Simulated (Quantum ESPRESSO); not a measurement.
# HfO2 (Fm-3m): modes at Γ and the response to a field, part 4 of 5

Which modes does HfO2 (Fm-3m) have at the zone centre?

Quantum ESPRESSO 7.5; DFT PBE, scalar-relativistic, plane waves, PseudoDojo norm-conserving pseudopotentials.

So far. Step 6 (Zone-centre analysis): The rule moves no optical mode by more than 0.1 cm⁻¹. Step 9 (The LO-TO splitting (1 0 0)): The field moves one mode, from 216 to 609 cm⁻¹; the others stay.

**10. Self-consistent run for the response, volume × 0.94**

Bonds stiffen under compression, so frequencies follow the volume; the atoms are not relaxed anew.

Input file scf.in:

```
&control
   calculation = 'scf'
   prefix = 'x'
   outdir = './tmp'
   pseudo_dir = './pseudo'
   tprnfor = .true.
   tstress = .true.
/
&system
   ibrav = 2
   celldm(1) = 9.40411686
   nat = 3
   ntyp = 2
   ecutwfc = 92.0
   occupations = 'fixed'
   nbnd = 14
/
&electrons
   conv_thr = 1.0d-12
   mixing_beta = 0.7
   electron_maxstep = 100
/
ATOMIC_SPECIES
 Hf    178.4900  Hf.upf
 O      15.9990  O.upf
ATOMIC_POSITIONS crystal
 Hf     0.000000000   0.000000000   0.000000000
 O      0.750000000   0.750000000   0.750000000
 O      0.250000000   0.250000000   0.250000000
K_POINTS automatic
 8 8 8 0 0 0
```

On the command line:

```
$ OMP_NUM_THREADS=1 mpirun -n 4 pw.x -nk 4 -in scf.in > scf.out
```

The program printed:

```text
[banners, grids, parts of the stress and lines that vanish by symmetry left out]
[banner, memory and clock lines left out]
Program PWSCF v.7.5

[...]
kinetic-energy cutoff     =      92.0000  Ry
     charge density cutoff     =     368.0000  Ry
     scf convergence threshold =      1.0E-12
[...]
Exchange-correlation= PBE
                           (   1   4   3   4   0   0   0)
[...]
48 Sym. Ops., with inversion, found
[...]
number of k points=    29
[...]
End of self-consistent calculation
[...]
highest occupied, lowest unoccupied level (ev):    13.3208   17.3094
!    total energy              =    -179.40404709 Ry
[...]
convergence has been achieved in  18 iterations
[...]
atom    1 type  1   force =    -0.00000000   -0.00000000   -0.00000000
     atom    2 type  2   force =     0.00000000    0.00000000   -0.00000000
     atom    3 type  2   force =    -0.00000000   -0.00000000    0.00000000
     Total force =     0.000000     Total SCF correction =     0.000000
[...]
total   stress  (Ry/bohr**3)                   (kbar)     P=      174.68
[...]
XML data file, charge density, pseudopotentials, collected wavefunctions
```

It took 18 s on 4 MPI ranks of Arm Neoverse V1, shared host; 73 s of CPU time.

Read from the output:

```yaml
volume_per_atom: 10.27 Å³
pressure: 17.47 GPa
gap_on_the_k_mesh: 3.989 eV
```

**11. Linear response at Γ, volume × 0.94**

It starts from a fresh copy of the ground state of step 10.

Input file ph.in:

```
phonons
&inputph
   prefix = 'x'
   outdir = './tmp'
   fildyn = 's.dyn'
   tr2_ph = 1.0d-18
   epsil = .true.
/
0.000000000000 0.000000000000 0.000000000000
```

On the command line:

```
$ OMP_NUM_THREADS=1 mpirun -n 4 ph.x -nk 4 -in ph.in > ph.out
```

The program printed:

```text
[banners, grids, parts of the stress and lines that vanish by symmetry left out]
[banner, memory and clock lines left out]
Program PHONON v.7.5

     ./tmp/x.save/

     IMPORTANT: XC functional enforced from input :
     Exchange-correlation= PBE
                           (   1   4   3   4   0   0   0)
     Any further DFT definition will be discarded
     Please, verify this is what you really want

     G-vector sticks info

     Reading collected, re-writing distributed wavefunctions in ./tmp/

     Number and degeneracy of irreps per q-point
       N         xq(1)         xq(2)         xq(3)   N irreps
       1   0.000000000   0.000000000   0.000000000       3
        3   3   3

     Calculation of q =    0.0000000   0.0000000   0.0000000

     phonons

     bravais-lattice index     =            2
     lattice parameter (alat)  =       9.4041  a.u.
     unit-cell volume          =     207.9189 (a.u.)^3
     number of atoms/cell      =            3
     number of atomic types    =            2
     kinetic-energy cut-off    =      92.0000  Ry
     charge density cut-off    =     368.0000  Ry
     convergence threshold     =      1.0E-18
     beta                      =       0.7000
     number of iterations used =            4
     Exchange-correlation= PBE
                           (   1   4   3   4   0   0   0)

     celldm(1)=    9.40412  celldm(2)=    0.00000  celldm(3)=    0.00000
     celldm(4)=    0.00000  celldm(5)=    0.00000  celldm(6)=    0.00000

     crystal axes: (cart. coord. in units of alat)
               a(1) = ( -0.5000  0.0000  0.5000 )
               a(2) = (  0.0000  0.5000  0.5000 )
               a(3) = ( -0.5000  0.5000  0.0000 )

     reciprocal axes: (cart. coord. in units 2 pi/alat)
               b(1) = ( -1.0000 -1.0000  1.0000 )
               b(2) = (  1.0000  1.0000  1.0000 )
               b(3) = ( -1.0000  1.0000 -1.0000 )

     Atoms inside the unit cell:

     Cartesian axes

     site n.  atom      mass           positions (alat units)
        1  Hf    178.4900   tau(    1) = (    0.00000    0.00000    0.00000  )
        2  O      15.9990   tau(    2) = (   -0.75000    0.75000    0.75000  )
        3  O      15.9990   tau(    3) = (   -0.25000    0.25000    0.25000  )

     Computing dynamical matrix for
                    q = (   0.0000000   0.0000000   0.0000000 )

     49 Sym.Ops. (with q -> -q+G )

     G cutoff =  824.3737  (  24933 G-vectors)     FFT grid: ( 45, 45, 45)
     number of k points=    29
                       cart. coord. in units 2pi/alat
        k(    1) = (   0.0000000   0.0000000   0.0000000), wk =   0.0039062
        k(    2) = (  -0.1250000   0.1250000  -0.1250000), wk =   0.0312500
        k(    3) = (  -0.2500000   0.2500000  -0.2500000), wk =   0.0312500
        [... further k-points left out ...]

     PseudoPot. # 1 for Hf read from file:
     ./pseudo/Hf.upf
     Pseudo is Norm-conserving + core correction, Zval = 12.0
     Using radial grid of 1656 points,  8 beta functions with:
                l(1) =   0
                l(2) =   0
                l(3) =   1
                l(4) =   1
                l(5) =   2
                l(6) =   2
                l(7) =   3
                l(8) =   3

     PseudoPot. # 2 for O  read from file:
     ./pseudo/O.upf
     Pseudo is Norm-conserving + core correction, Zval =  6.0
     Using radial grid of  936 points,  5 beta functions with:
                l(1) =   0
                l(2) =   0
                l(3) =   1
                l(4) =   1
                l(5) =   2

     Mode symmetry, O_h (m-3m)  point group:

     Electric field:
     Dielectric constant
     Born effective charges as d Force / d E

     Atomic displacements:
     There are    3 irreducible representations

     Representation     1      3 modes -  To be done

     Representation     2      3 modes -  To be done

     Representation     3      3 modes -  To be done

     Alpha used in Ewald sum =   2.8000

     Electric Fields Calculation

      iter #   1   av.it.:   7.2
      thresh= 1.000E-02 alpha_mix =  0.700 |ddv_scf|^2 =  9.684E-09

      iter #   2   av.it.:  14.5
      thresh= 9.841E-06 alpha_mix =  0.700 |ddv_scf|^2 =  4.576E-10

      iter #   3   av.it.:  14.1
      thresh= 2.139E-06 alpha_mix =  0.700 |ddv_scf|^2 =  4.848E-11

      iter #   4   av.it.:  14.2
      thresh= 6.963E-07 alpha_mix =  0.700 |ddv_scf|^2 =  1.503E-12

      iter #   5   av.it.:  14.1
      thresh= 1.226E-07 alpha_mix =  0.700 |ddv_scf|^2 =  2.997E-14

      iter #   6   av.it.:  14.6
      thresh= 1.731E-08 alpha_mix =  0.700 |ddv_scf|^2 =  1.920E-16

      iter #   7   av.it.:  13.3
      thresh= 1.386E-09 alpha_mix =  0.700 |ddv_scf|^2 =  2.065E-17

      iter #   8   av.it.:  13.7
      thresh= 4.544E-10 alpha_mix =  0.700 |ddv_scf|^2 =  6.454E-20

     End of electric fields calculation

          Dielectric constant in cartesian axis

          (       5.123314605       0.000000000       0.000000000 )
          (       0.000000000       5.123314605      -0.000000000 )
          (       0.000000000      -0.000000000       5.123314605 )

          Effective charges (d Force / dE) in cartesian axis without acoustic sum rule applied (asr)

           atom    1  Hf    Mean Z*:        5.52216
      Ex  (        5.52216        0.00000        0.00000 )
      Ey  (        0.00000        5.52216        0.00000 )
      Ez  (        0.00000        0.00000        5.52216 )
           atom    2  O     Mean Z*:       -2.76084
      Ex  (       -2.76084       -0.00000       -0.00000 )
      Ey  (       -0.00000       -2.76084        0.00000 )
      Ez  (       -0.00000        0.00000       -2.76084 )
           atom    3  O     Mean Z*:       -2.76084
      Ex  (       -2.76084       -0.00000       -0.00000 )
      Ey  (       -0.00000       -2.76084        0.00000 )
      Ez  (        0.00000        0.00000       -2.76084 )

          Effective charges Sum: Mean:        0.00049
              0.00049       -0.00000       -0.00000
             -0.00000        0.00049        0.00000
             -0.00000        0.00000        0.00049

          Effective charges (d Force / dE) in cartesian axis with asr applied:
           atom    1  Hf    Mean Z*:        5.52200
      E*x (        5.52200        0.00000        0.00000 )
      E*y (        0.00000        5.52200       -0.00000 )
      E*z (        0.00000       -0.00000        5.52200 )
           atom    2  O     Mean Z*:       -2.76100
      E*x (       -2.76100       -0.00000       -0.00000 )
      E*y (       -0.00000       -2.76100        0.00000 )
      E*z (       -0.00000       -0.00000       -2.76100 )
           atom    3  O     Mean Z*:       -2.76100
      E*x (       -2.76100       -0.00000       -0.00000 )
      E*y (       -0.00000       -2.76100        0.00000 )
      E*z (        0.00000        0.00000       -2.76100 )

     Representation #   1 modes #   1   2   3

     Self-consistent Calculation

      iter #   1   av.it.:   8.4
      thresh= 1.000E-02 alpha_mix =  0.700 |ddv_scf|^2 =  7.560E-07

      iter #   2   av.it.:  14.8
      thresh= 8.695E-05 alpha_mix =  0.700 |ddv_scf|^2 =  2.040E-08

      iter #   3   av.it.:  14.6
      thresh= 1.428E-05 alpha_mix =  0.700 |ddv_scf|^2 =  5.878E-11

      iter #   4   av.it.:  14.7
      thresh= 7.667E-07 alpha_mix =  0.700 |ddv_scf|^2 =  3.988E-13

      iter #   5   av.it.:  14.7
      thresh= 6.315E-08 alpha_mix =  0.700 |ddv_scf|^2 =  2.928E-15

      iter #   6   av.it.:  14.6
      thresh= 5.411E-09 alpha_mix =  0.700 |ddv_scf|^2 =  7.333E-17

[...]
End of self-consistent calculation

     Convergence has been achieved

     Representation #   2 modes #   4   5   6

     Self-consistent Calculation

[...]
End of self-consistent calculation

     Convergence has been achieved

     Representation #   3 modes #   7   8   9

     Self-consistent Calculation

[...]
iter #   2   av.it.:  14.7
      thresh= 8.429E-05 alpha_mix =  0.700 |ddv_scf|^2 =  3.165E-08

      iter #   3   av.it.:  14.7
      thresh= 1.779E-05 alpha_mix =  0.700 |ddv_scf|^2 =  3.588E-10

      iter #   4   av.it.:  14.5
      thresh= 1.894E-06 alpha_mix =  0.700 |ddv_scf|^2 =  2.378E-12

      iter #   5   av.it.:  14.0
      thresh= 1.542E-07 alpha_mix =  0.700 |ddv_scf|^2 =  6.103E-14

      iter #   6   av.it.:  14.3
      thresh= 2.470E-08 alpha_mix =  0.700 |ddv_scf|^2 =  8.497E-16

      iter #   7   av.it.:  14.5
      thresh= 2.915E-09 alpha_mix =  0.700 |ddv_scf|^2 =  3.159E-17

      iter #   8   av.it.:  14.3
      thresh= 5.621E-10 alpha_mix =  0.700 |ddv_scf|^2 =  6.828E-19

     End of self-consistent calculation

     Convergence has been achieved

     Number of q in the star =    1
     List of q in the star:
          1   0.000000000   0.000000000   0.000000000

          Dielectric constant in cartesian axis

          (       5.123314605       0.000000000       0.000000000 )
          (       0.000000000       5.123314605      -0.000000000 )
          (       0.000000000      -0.000000000       5.123314605 )

          Effective charges (d Force / dE) in cartesian axis without acoustic sum rule applied (asr)

           atom    1  Hf    Mean Z*:        5.52216
      Ex  (        5.52216        0.00000        0.00000 )
      Ey  (        0.00000        5.52216        0.00000 )
      Ez  (        0.00000        0.00000        5.52216 )
           atom    2  O     Mean Z*:       -2.76084
      Ex  (       -2.76084       -0.00000       -0.00000 )
      Ey  (       -0.00000       -2.76084        0.00000 )
      Ez  (       -0.00000        0.00000       -2.76084 )
           atom    3  O     Mean Z*:       -2.76084
      Ex  (       -2.76084       -0.00000       -0.00000 )
      Ey  (       -0.00000       -2.76084        0.00000 )
      Ez  (        0.00000        0.00000       -2.76084 )

          Effective charges Sum: Mean:        0.00049
              0.00049       -0.00000       -0.00000
             -0.00000        0.00049        0.00000
             -0.00000        0.00000        0.00049

          Effective charges (d Force / dE) in cartesian axis with asr applied:
           atom    1  Hf    Mean Z*:        5.52200
      E*x (        5.52200        0.00000        0.00000 )
      E*y (        0.00000        5.52200       -0.00000 )
      E*z (        0.00000       -0.00000        5.52200 )
           atom    2  O     Mean Z*:       -2.76100
      E*x (       -2.76100       -0.00000       -0.00000 )
      E*y (       -0.00000       -2.76100        0.00000 )
      E*z (       -0.00000       -0.00000       -2.76100 )
           atom    3  O     Mean Z*:       -2.76100
      E*x (       -2.76100       -0.00000       -0.00000 )
      E*y (       -0.00000       -2.76100        0.00000 )
      E*z (        0.00000        0.00000       -2.76100 )

     Diagonalizing the dynamical matrix

     q = (    0.000000000   0.000000000   0.000000000 )

 **************************************************************************
     freq (    1) =      -0.025566 [THz] =      -0.852792 [cm-1]
     freq (    2) =      -0.025566 [THz] =      -0.852792 [cm-1]
     freq (    3) =      -0.025566 [THz] =      -0.852792 [cm-1]
     freq (    4) =       8.338484 [THz] =     278.141871 [cm-1]
     freq (    5) =       8.338484 [THz] =     278.141871 [cm-1]
     freq (    6) =       8.338484 [THz] =     278.141871 [cm-1]
     freq (    7) =      18.622903 [THz] =     621.193186 [cm-1]
     freq (    8) =      18.622903 [THz] =     621.193186 [cm-1]
     freq (    9) =      18.622903 [THz] =     621.193186 [cm-1]
 **************************************************************************

     Mode symmetry, O_h (m-3m)  point group:

     freq (   1-   3) =         -0.9  [cm-1]   --> T_1u G_15  G_4- I
     freq (   4-   6) =        278.1  [cm-1]   --> T_1u G_15  G_4- I
     freq (   7-   9) =        621.2  [cm-1]   --> T_2g G_25' G_5+ R
```

Run time: 4.9 min. Hardware: 4 MPI ranks.

Numbers from this step:

```yaml
miss_of_the_charge_sum_rule: 4.80e-4 e
largest_acoustic_frequency_at_the_zone_centre_before_the_sum_rule: -0.85 cm⁻¹
highest_optical_zone_centre_mode_no_lo_to_term: 621.2 cm⁻¹
lowest_optical_zone_centre_mode: 278.1 cm⁻¹
mean_high_frequency_dielectric_constant: 5.123
largest_born_charge_in_size_third_of_the_trace: 5.522 e
```

Born charge (rows field, columns displacement), before the sum rule (e), principal values of the symmetric part by kind of site:

```csv
atom,atoms with these values,low,middle,high,mean
Hf1,1,5.52,5.52,5.52,5.52
O2,2,-2.76,-2.76,-2.76,-2.76
```

In full for Hf1:

```
5.52 0.00 0.00
0.00 5.52 0.00
0.00 0.00 5.52
```

High-frequency dielectric tensor:

```
5.12 0.00 0.00
0.00 5.12 0.00
0.00 0.00 5.12
```

The highest optical mode without the LO-TO term lies at 621.2 cm⁻¹, and the lowest at 278.1 cm⁻¹.

**12. Ground state, volume × 0.97**

scf.in: that of step 10 with these lines changed.

```diff
@@ -10,3 +10,3 @@
    ibrav = 2
-   celldm(1) = 9.40411686
+   celldm(1) = 9.50311484
    nat = 3
```

On the command line:

```
$ OMP_NUM_THREADS=1 mpirun -n 4 pw.x -nk 4 -in scf.in > scf.out
```

The program printed:

```text
[banners, grids, parts of the stress and lines that vanish by symmetry left out]
[banner, memory and clock lines left out]
Program PWSCF v.7.5

[...]
kinetic-energy cutoff     =      92.0000  Ry
     charge density cutoff     =     368.0000  Ry
     scf convergence threshold =      1.0E-12
[...]
Exchange-correlation= PBE
                           (   1   4   3   4   0   0   0)
[...]
48 Sym. Ops., with inversion, found
[...]
number of k points=    29
[...]
End of self-consistent calculation
[...]
highest occupied, lowest unoccupied level (ev):    12.7808   16.6856
!    total energy              =    -179.40974949 Ry
[...]
convergence has been achieved in  20 iterations
[...]
atom    1 type  1   force =     0.00000000    0.00000000   -0.00000000
     atom    2 type  2   force =     0.00000000    0.00000000   -0.00000000
     atom    3 type  2   force =     0.00000000    0.00000000    0.00000000
     Total force =     0.000000     Total SCF correction =     0.000000
[...]
total   stress  (Ry/bohr**3)                   (kbar)     P=       80.46
[...]
XML data file, charge density, pseudopotentials, collected wavefunctions
```

Run time: 19 s. Hardware: 4 MPI ranks.

Read from the output:

| Quantity | Value |
| --- | --- |
| volume per atom | 10.60 Å³ |
| pressure | 8.046 GPa |
| gap on the k-mesh | 3.905 eV |

**13. Zone-centre response, volume × 0.97**

It starts from a fresh copy of the ground state of step 12.

ph.in is that of step 11.

On the command line:

```
$ OMP_NUM_THREADS=1 mpirun -n 4 ph.x -nk 4 -in ph.in > ph.out
```

The program printed:

```text
[banners, grids, parts of the stress and lines that vanish by symmetry left out]
[banner, memory and clock lines left out]
Program PHONON v.7.5

[...]
Exchange-correlation= PBE
                           (   1   4   3   4   0   0   0)
[...]
kinetic-energy cut-off    =      92.0000  Ry
     charge density cut-off    =     368.0000  Ry
     convergence threshold     =      1.0E-18
[...]
Exchange-correlation= PBE
                           (   1   4   3   4   0   0   0)
[...]
q = (   0.0000000   0.0000000   0.0000000 )
     49 Sym.Ops. (with q -> -q+G )
     G cutoff =  841.8215  (  25605 G-vectors)     FFT grid: ( 45, 45, 45)
     number of k points=    29
[...]
Mode symmetry, O_h (m-3m)  point group:
[...]
Dielectric constant
[...]
End of electric fields calculation
          Dielectric constant in cartesian axis
          (       5.141059371      -0.000000000      -0.000000000 )
[...]
Effective charges Sum: Mean:        0.00050
[...]
Effective charges (d Force / dE) in cartesian axis with asr applied:
           atom    1  Hf    Mean Z*:        5.50924
[...]
atom    2  O     Mean Z*:       -2.75462
[...]
atom    3  O     Mean Z*:       -2.75462
[...]
q = (    0.000000000   0.000000000   0.000000000 )
[...]
freq (    1) =      -0.034794 [THz] =      -1.160612 [cm-1]
     freq (    2) =      -0.034794 [THz] =      -1.160612 [cm-1]
     freq (    3) =      -0.034794 [THz] =      -1.160612 [cm-1]
     freq (    4) =       7.410418 [THz] =     247.184925 [cm-1]
     freq (    5) =       7.410418 [THz] =     247.184925 [cm-1]
     freq (    6) =       7.410418 [THz] =     247.184925 [cm-1]
     freq (    7) =      17.785204 [THz] =     593.250550 [cm-1]
     freq (    8) =      17.785204 [THz] =     593.250550 [cm-1]
     freq (    9) =      17.785204 [THz] =     593.250550 [cm-1]
[...]
Mode symmetry, O_h (m-3m)  point group:
     freq (   1-   3) =         -1.2  [cm-1]   --> T_1u G_15  G_4- I
     freq (   4-   6) =        247.2  [cm-1]   --> T_1u G_15  G_4- I
     freq (   7-   9) =        593.3  [cm-1]   --> T_2g G_25' G_5+ R
```

The job ended after 5 min (4 MPI ranks; 20 min of CPU time).

This step gave:

```yaml
miss_of_the_charge_sum_rule: 5.00e-4 e
largest_acoustic_frequency_at_the_zone_centre_before_the_sum_rule: -1.16 cm⁻¹
highest_optical_zone_centre_mode_no_lo_to_term: 593.2 cm⁻¹
lowest_optical_zone_centre_mode: 247.2 cm⁻¹
mean_high_frequency_dielectric_constant: 5.141
largest_born_charge_in_size_third_of_the_trace: 5.509 e
```

Born charge (rows field, columns displacement), before the sum rule (e), principal values of the symmetric part by kind of site:

```csv
atom,atoms with these values,low,middle,high,mean
Hf1,1,5.51,5.51,5.51,5.51
O2,2,-2.75,-2.75,-2.75,-2.75
```

In full for Hf1:

```
5.51 0.00 0.00
0.00 5.51 0.00
0.00 0.00 5.51
```

The highest optical mode without the LO-TO term lies at 593.2 cm⁻¹, -27.9 from the run before, and the lowest at 247.2 cm⁻¹.

**14. Ground state, volume × 1.03**

scf.in: that of step 12 with these lines changed.

```diff
@@ -10,3 +10,3 @@
    ibrav = 2
-   celldm(1) = 9.50311484
+   celldm(1) = 9.6951487
    nat = 3
```

On the command line:

```
$ OMP_NUM_THREADS=1 mpirun -n 4 pw.x -nk 4 -in scf.in > scf.out
```

The program printed:

```text
[banners, grids, parts of the stress and lines that vanish by symmetry left out]
[banner, memory and clock lines left out]
Program PWSCF v.7.5

[...]
kinetic-energy cutoff     =      92.0000  Ry
     charge density cutoff     =     368.0000  Ry
     scf convergence threshold =      1.0E-12
[...]
Exchange-correlation= PBE
                           (   1   4   3   4   0   0   0)
[...]
48 Sym. Ops., with inversion, found
[...]
number of k points=    29
[...]
End of self-consistent calculation
[...]
highest occupied, lowest unoccupied level (ev):    11.7907   15.5333
!    total energy              =    -179.40992894 Ry
[...]
convergence has been achieved in  29 iterations
[...]
atom    1 type  1   force =     0.00000000    0.00000000    0.00000000
     atom    2 type  2   force =     0.00000000    0.00000000    0.00000000
     atom    3 type  2   force =     0.00000000    0.00000000    0.00000000
     Total force =     0.000000     Total SCF correction =     0.000000
[...]
total   stress  (Ry/bohr**3)                   (kbar)     P=      -68.83
[...]
XML data file, charge density, pseudopotentials, collected wavefunctions
```

Wall time 26 s (4 MPI ranks); 1.7 min of CPU time.

This step gave:

- volume per atom: 11.25 Å³
- pressure: -6.883 GPa
- gap on the k-mesh: 3.743 eV

(Continued in part 5 of 5.)

[Host names and launcher messages were left out of these logs when they were recorded.]

[Logs are printed without paths, hosts, clocks, repeated set-up lines and the standing remarks that a program may print on its own settings, such as how far it seeks lower states.]

[Hosts, paths, dates, database ids (printed as entryN), source tags and the programs' standing remarks are cut or masked in the printed files.]
